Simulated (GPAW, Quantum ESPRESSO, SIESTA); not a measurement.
## rocksalt TaN: electronic free energy of the static lattice less the lowest against volume, fitted and tested on a withheld row

System: rocksalt TaN, 1 Ta and 1 N in the cell, space group Fm-3m.

Method: Kohn-Sham DFT, PBE, GBRV 1.5 ultrasoft pseudopotentials, plane waves (Quantum ESPRESSO 7.5). Settings shared by all rows: setting pp gbrv-pbe-1.5, setting xc PBE, setting ecut 50, setting ecutrho 300, setting stress on, setting alpha 0.3, setting mix plain, setting width 0.1, setting sym 1, setting ε 1.00e-8, setting k (12, 12, 12), 12×12×12 k-mesh.

Each row is one run; the cell is scaled evenly and the fractional positions agree within 0.0002.

The table, with one value held back (times on 2 MPI ranks of Arm Neoverse V2, shared host):

```tsv
volume (Å³/atom)	electronic free energy of the static lattice less the lowest (meV/atom)	time
9.9303	80.06	6.8 s
10.146	42.83	9.9 s
10.362	17.91	10 s
10.578	4.01	9.9 s
10.794	0.00	8.6 s
11.01	4.85	13 s
11.226	17.65	11 s
11.441	37.55	10 s
11.657	?	10 s
```

Fit the rows given and predict the electronic free energy of the static lattice less the lowest at volume = 11.657 Å³/atom.

**Law.** Energy against volume follows the Birch–Murnaghan form, which is a polynomial in the Eulerian strain: third order, a cubic in t = (V/10.794)^(−2/3) − 1. In symbols, E = c0 + c1 t + c2 t² + c3 t³, with electronic free energy of the static lattice less the lowest in meV/atom.

**Fit.** Least squares on 8 rows gives c0 = -0.011513, c1 = -43.8481, c2 = 24960.7 and c3 = 5213.43.

```tsv
volume (Å³/atom)	t	computed	fit	computed − fit
9.9303	0.057175	80.06	80.051	0.009
10.146	0.042138	42.83	42.850	-0.020
10.362	0.027604	17.91	17.908	0.002
10.578	0.013567	4.01	4.001	0.009
10.794	0	0.00	-0.012	0.012
11.01	-0.013122	4.85	4.850	0.000
11.226	-0.025822	17.65	17.674	-0.024
11.441	-0.038065	37.55	37.537	0.013
```

The slope vanishes at t = 8.78e-4, so the minimum lies at V = 10.794 × (1 + t)^(−3/2) = 10.78 Å³/atom. There B = V d²E/dV² = (4/9)(1 + t)² (d²E/dt²) / V = 331 GPa.

**Prediction.** At volume = 11.657 Å³/atom, t = -0.049985, so the law predicts 63.894 meV/atom. The computed value is 63.85 meV/atom, 0.044 below the prediction. The row lies beyond the fitted rows, so this is an extrapolation. The miss is 3.2 times the rms residual of the fit, 0.014.

[Logs are printed without paths, hosts, clocks, repeated set-up lines and the standing remarks that a program may print on its own settings, such as how far it seeks lower states.]

[Hosts, paths, dates, database ids (printed as entryN), source tags and the programs' standing remarks are cut or masked in the printed files.]
